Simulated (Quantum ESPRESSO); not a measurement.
# Ti K-edge XANES of NaTiO2 (R-3m), part 2 of 4

Aim: the near-edge shape at the Ti K edge of NaTiO2 (R-3m), and what the core hole does to it.

Quantum ESPRESSO 7.5; X-ray absorption near-edge structure, plane-wave PAW LDA, one-electron final states by a Lanczos continued fraction.

So far. Step 2 (The field without a hole): The mesh shows no gap, so the system is treated as a metal and the core electron is put at the Fermi level (neutral cell). Step 3 (Spectrum without a core hole, Ti atom 1): Main maxima below 30 eV (height): 9.1 eV (0.90), 14.8 eV (3.03), 17.4 eV (3.20), 22.3 eV (1.84), 26.0 eV (1.50) and 28.6 eV (1.73). A K edge sees empty p states.

## (6) The atom with a core hole

Level of this step: all-electron atom with a core hole and its PAW potential, LDA, scalar-relativistic (Quantum ESPRESSO).

The final state has one core electron fewer, so a PAW data set is made for an atom with that hole.

Ti.lda-nx-kjpaw-1sch.ld1.in reads:

```
&input
   title='Ti', zed=22., rel=1, iswitch=3, dft='PZ',
   config='1s1 2s2 2p6 3s2 3p6 4s2 4p0 3d3'
/
&inputp
   file_pseudopw='Ti.lda-nx-kjpaw-1sch.UPF', author='',
   lpaw=.true.,
   pseudotype=3,
   lloc=-1,
   rcloc=2.55,
   which_augfun='PSQ',
   rmatch_augfun_nc=.true.,
   nlcc=.true.,
   new_core_ps=.true.,
   rcore=1.3,
   tm=.true.,
   zval=5,
   lgipaw_reconstruction=.true., use_paw_as_gipaw=.true.
/
6
4S  1  0  2.00  0.00  2.00  2.75  0.0
4S  1  0  0.00  3.00  2.00  2.75  0.0
4P  2  1  0.00  0.00  2.00  2.75  0.0
4P  2  1  0.00  3.00  2.00  2.75  0.0
3D  3  2  3.00  0.00  1.20  2.30  0.0
3D  3  2  0.00  0.30  1.20  2.30  0.0
```

Run with:

```console
ld1.x < Ti.lda-nx-kjpaw-1sch.ld1.in > Ti.lda-nx-kjpaw-1sch.ld1.out
```

The program printed:

```text
     [... banner and references ...]
PAW data will be used for GIPAW calculation
     --------------------------- All-electron run ----------------------------

     Ti
     scalar relativistic calculation

     atomic number is 22.00
     dft =PZ   lsd =0 sic =0 latt =0  beta=0.20 tr2=1.0E-14
     Exchange-correlation= PZ
                           (   1   1   0   0   0   0   0)
     mesh =1177 r(mesh) = 100.37945 a.u. xmin = -7.00 dx = 0.01250
     1 Ry =  13.60569312 eV, c = 137.03599908

     n l     nl                  e(Ry)          e(Ha)          e(eV)
     1 0     1S 1( 1.00)      -374.7178      -187.3589     -5098.2948
     2 0     2S 1( 2.00)       -42.9237       -21.4619      -584.0067
     2 1     2P 1( 6.00)       -36.8948       -18.4474      -501.9799
[...]
final scf error:  6.8E-15 reached in  33 iterations

     Etot =   -1338.010109 Ry,    -669.005054 Ha,  -18204.554937 eV

     Ekin =    1346.381453 Ry,     673.190727 Ha,   18318.452881 eV
     Encl =   -3262.443540 Ry,   -1631.221770 Ha,  -44387.805635 eV
     Eh   =     646.983832 Ry,     323.491916 Ha,    8802.663471 eV
     Exc  =     -68.931854 Ry,     -34.465927 Ha,    -937.865654 eV

     normalization and overlap integrals

     s(1S/1S) =  1.000000  <r> =   0.0688  <r2> =    0.0063  r(max) =   0.0455
     s(1S/2S) = -0.002286
     s(1S/3S) = -0.000832
     s(1S/4S) = -0.000225
     s(2S/2S) =  1.000000  <r> =   0.3148  <r2> =    0.1171  r(max) =   0.2616
[...]
s(2P/2P) =  1.000000  <r> =   0.2756  <r2> =    0.0935  r(max) =   0.2089
     s(2P/3P) = -0.000380
     s(2P/4P) = -0.000075
     s(3S/3S) =  1.000000  <r> =   0.9657  <r2> =    1.0774  r(max) =   0.8365
[...]
Ekin =    1346.381453 Ry,     673.190727 Ha,   18318.452881 eV
     Encl =   -3262.443540 Ry,   -1631.221770 Ha,  -44387.805635 eV
     Eh   =     646.983832 Ry,     323.491916 Ha,    8802.663471 eV
     Exc  =     -68.931854 Ry,     -34.465927 Ha,    -937.865654 eV

     normalization and overlap integrals

[...]
s(2S/4S) = -0.000126
     s(2P/2P) =  1.000000  <r> =   0.2756  <r2> =    0.0935  r(max) =   0.2089
     s(2P/3P) = -0.000380
     s(2P/4P) = -0.000075
     s(3S/3S) =  1.000000  <r> =   0.9657  <r2> =    1.0774  r(max) =   0.8365
     s(3S/4S) = -0.000071
     s(3P/3P) =  1.000000  <r> =   1.0196  <r2> =    1.2276  r(max) =   0.8470
     s(3P/4P) = -0.000044
     s(4S/4S) =  1.000000  <r> =   3.3753  <r2> =   13.1721  r(max) =   2.7772
     s(4P/4P) =  1.000000  <r> =   4.6040  <r2> =   25.0284  r(max) =   3.6563
     s(3D/3D) =  1.000000  <r> =   1.4254  <r2> =    2.7477  r(max) =   0.8794

     ------------------------ End of All-electron run ------------------------

     ---------------------- Testing the pseudopotential ----------------------

     Ti
     scalar relativistic calculation

     atomic number is 22.00   valence charge is  5.00
     dft = SLA  PZ   NOGX NOGC   lsd =0 sic =0 latt =0  beta=0.20 tr2=1.0E-14
     mesh =1177 r(mesh) = 100.37945 xmin = -7.00 dx = 0.01250

     n l     nl             e AE (Ry)        e PS (Ry)    De AE-PS (Ry)
[...]
2 1     4P   1( 0.00)       -0.11621       -0.11621       -0.00000
     3 2     3D   1( 3.00)       -0.41875       -0.41875        0.00000

     eps = 3.2E-18  iter =  4

     Etot =   -1338.010109 Ry,    -669.005054 Ha,  -18204.554937 eV
     Etotps =   -75.760071 Ry,     -37.880035 Ha,   -1030.768272 eV

     Ekin =      31.303198 Ry,      15.651599 Ha,     425.901701 eV
     Encl =     -49.203353 Ry,     -24.601676 Ha,    -669.445716 eV
     Ehrt =      11.071937 Ry,       5.535969 Ha,     150.641378 eV
     Ecxc =     -68.931853 Ry,     -34.465926 Ha,    -937.865634 eV
     (Ecc =     -16.136390 Ry,      -8.068195 Ha,    -219.546775 eV)

     ---------------------- End of pseudopotential test ----------------------
```

The job ended after 0.82 s (1 MPI rank of Intel Xeon 6975P-C (Granite Rapids), shared host; peak memory 0.12 GiB).

Removing the core electron and adding it to the valence shell costs the free atom 4972.0 eV.

## (7) Supercell with XCH, Ti atom 1

The holes are 6.0 Å apart. The excited electron is kept in the cell, where it fills the lowest empty states and screens the hole.

scf.in reads:

```
&control
   calculation='scf', prefix='x', pseudo_dir='../pp', outdir='tmp', tprnfor=.true.
/
&system
   ibrav=0, nat=16, ntyp=4, nbnd=63
   ecutwfc=62, ecutrho=360
   occupations='smearing', smearing='mv', degauss=0.015
/
&electrons
   conv_thr=1.6e-07, electron_maxstep=120
   mixing_beta=0.5
/
ATOMIC_SPECIES
Ti0 1.0 Ti.lda-nx-kjpaw-1sch.UPF
Ti 1.0 Ti.lda-nx-kjpaw.UPF
Na 1.0 Na.lda-spnl-kjpaw.UPF
O 1.0 O.lda-n-kjpaw.UPF
CELL_PARAMETERS angstrom
  -3.01318290 5.21898588 0.00000000
  -3.01318290 -5.21898588 0.00000000
  0.00000000 3.47932392 5.39904549
ATOMIC_POSITIONS crystal
Ti0  0.50000000 0.50000000 0.50000000
Ti   0.50000000 0.00000000 0.50000000
Ti   0.00000000 0.00000000 0.50000000
Ti   0.00000000 0.50000000 0.50000000
Na   0.00000000 0.00000000 0.00000000
Na   0.00000000 0.50000000 0.00000000
Na   0.50000000 0.50000000 0.00000000
Na   0.50000000 0.00000000 0.00000000
O    0.76380361 0.23619639 0.70858917
O    0.76380361 0.73619639 0.70858917
O    0.26380361 0.73619639 0.70858917
O    0.26380361 0.23619639 0.70858917
O    0.23619639 0.76380361 0.29141083
O    0.23619639 0.26380361 0.29141083
O    0.73619639 0.26380361 0.29141083
O    0.73619639 0.76380361 0.29141083
K_POINTS automatic
5 5 5 0 0 0
```

Run with:

```console
OMP_NUM_THREADS=1 mpirun --oversubscribe --bind-to none -np 4 pw.x -nk 4 -in scf.in > scf.out
```

The program printed:

```text
     [... banner and references ...]
[banner, memory and clock lines left out]
using ibrav=0 with symmetry is DISCOURAGED, use correct ibrav instead

     G-vector sticks info

     bravais-lattice index     =            0
     lattice parameter (alat)  =      11.3882  a.u.
     unit-cell volume          =    1145.9224 (a.u.)^3
     number of atoms/cell      =           16
     number of atomic types    =            4
     number of electrons       =       101.00
     number of Kohn-Sham states=           63
     kinetic-energy cutoff     =      62.0000  Ry
     charge density cutoff     =     360.0000  Ry
     scf convergence threshold =      1.6E-07
     mixing beta               =       0.5000
     number of iterations used =            8  plain     mixing
     Exchange-correlation= SLA  PZ   NOGX NOGC
                           (   1   1   0   0   0   0   0)

     celldm(1)=  11.388181  celldm(2)=   0.000000  celldm(3)=   0.000000
     celldm(4)=   0.000000  celldm(5)=   0.000000  celldm(6)=   0.000000

     crystal axes: (cart. coord. in units of alat)
               a(1) = (  -0.500000   0.866025   0.000000 )
               a(2) = (  -0.500000  -0.866025   0.000000 )
               a(3) = (   0.000000   0.577350   0.895904 )

     reciprocal axes: (cart. coord. in units 2 pi/alat)
               b(1) = ( -1.000000  0.577350 -0.372064 )
               b(2) = ( -1.000000 -0.577350  0.372064 )
               b(3) = (  0.000000  0.000000  1.116191 )

     PseudoPot. #1 for Ti:     Pseudo is Projector augmented-wave + core cor, Zval =  5.0

     PseudoPot. #2 for Ti:     Pseudo is Projector augmented-wave + core cor, Zval =  4.0

[...]
End of self-consistent calculation

          k = 0.0000 0.0000 0.0000 (  9457 PWs)   bands (ev):

   -42.7289 -42.7070 -42.6997 -42.6997 -15.4313 -15.4313 -15.4304 -15.3224
   -15.2146 -15.2097 -15.2097 -15.2009 -15.2009 -15.2008 -15.1501 -15.1501
   -11.1830 -10.4167 -10.2783 -10.2783 -10.0130  -9.8878  -9.8806  -9.8806
     1.2678   1.2955   1.2955   1.3561   2.6397   2.6397   2.6479   3.1436
     3.1436   3.3934   3.3934   3.4130   3.4834   3.5484   3.5484   4.3373
     4.3970   4.3970   4.5296   4.5296   4.6017   4.9532   5.3928   5.3928
     8.0887   8.1076   8.1076   8.8983   8.8983   9.5305   9.9732   9.9732
    10.1781  10.2634  10.3550  10.3550  10.9982  11.3678  11.3678

     [... bands of 18 further k-points ...]

     the Fermi energy is     8.8819 ev

!    total energy              =   -1086.65741617 Ry
     total all-electron energy =     -8942.973407 Ry
     estimated scf accuracy    <       0.00000011 Ry
     smearing contrib. (-TS)   =      -0.00402635 Ry
     internal energy E=F+TS    =   -1086.65338982 Ry

     The total energy is F=E-TS. E is the sum of the following terms:
     one-electron contribution =    -291.60553488 Ry
     hartree contribution      =     214.42510945 Ry
     xc contribution           =    -199.43366549 Ry
     ewald contribution        =    -455.08751105 Ry
     one-center paw contrib.   =    -354.95178784 Ry

     convergence has been achieved in  18 iterations

     Forces acting on atoms (cartesian axes, Ry/au):

     atom    1 type  1   force =     0.00000000    0.00000000    0.00000000
     atom    2 type  2   force =     0.00000000    0.00000000   -0.00000000
     atom    3 type  2   force =     0.00000000    0.00000000    0.00000000
[...]
atom   15 type  4   force =    -0.00000000    0.00545614    0.00444953
     atom   16 type  4   force =    -0.00472516   -0.00272807    0.00444953

     Total force =     0.021856     Total SCF correction =     0.000349

     XML data file, charge density, pseudopotentials, collected wavefunctions
```

The job ended after 81 s (4 MPI ranks; peak memory 0.33 GiB).

Energy with the hole: -121675.352 eV, cores included.

(Part 2 of 4 ends here.)

[Banner, clock and machine lines of the logs are left out without a mark of their own.]

[Logs are printed without paths, hosts, clocks, repeated set-up lines and the standing remarks that a program may print on its own settings, such as how far it seeks lower states.]

[Hosts, paths, dates, database ids (printed as entryN), source tags and the programs' standing remarks are cut or masked in the printed files.]

[Lists of maxima count a maximum above −3 eV only where it reaches 4 % of the highest in the window and stands out from its surroundings by 2 % of it (1.5 % where it reaches 55 %); shoulders and weaker maxima are passed over, and of the rest the first, up to two pre-edge ones and the few strongest are named.]
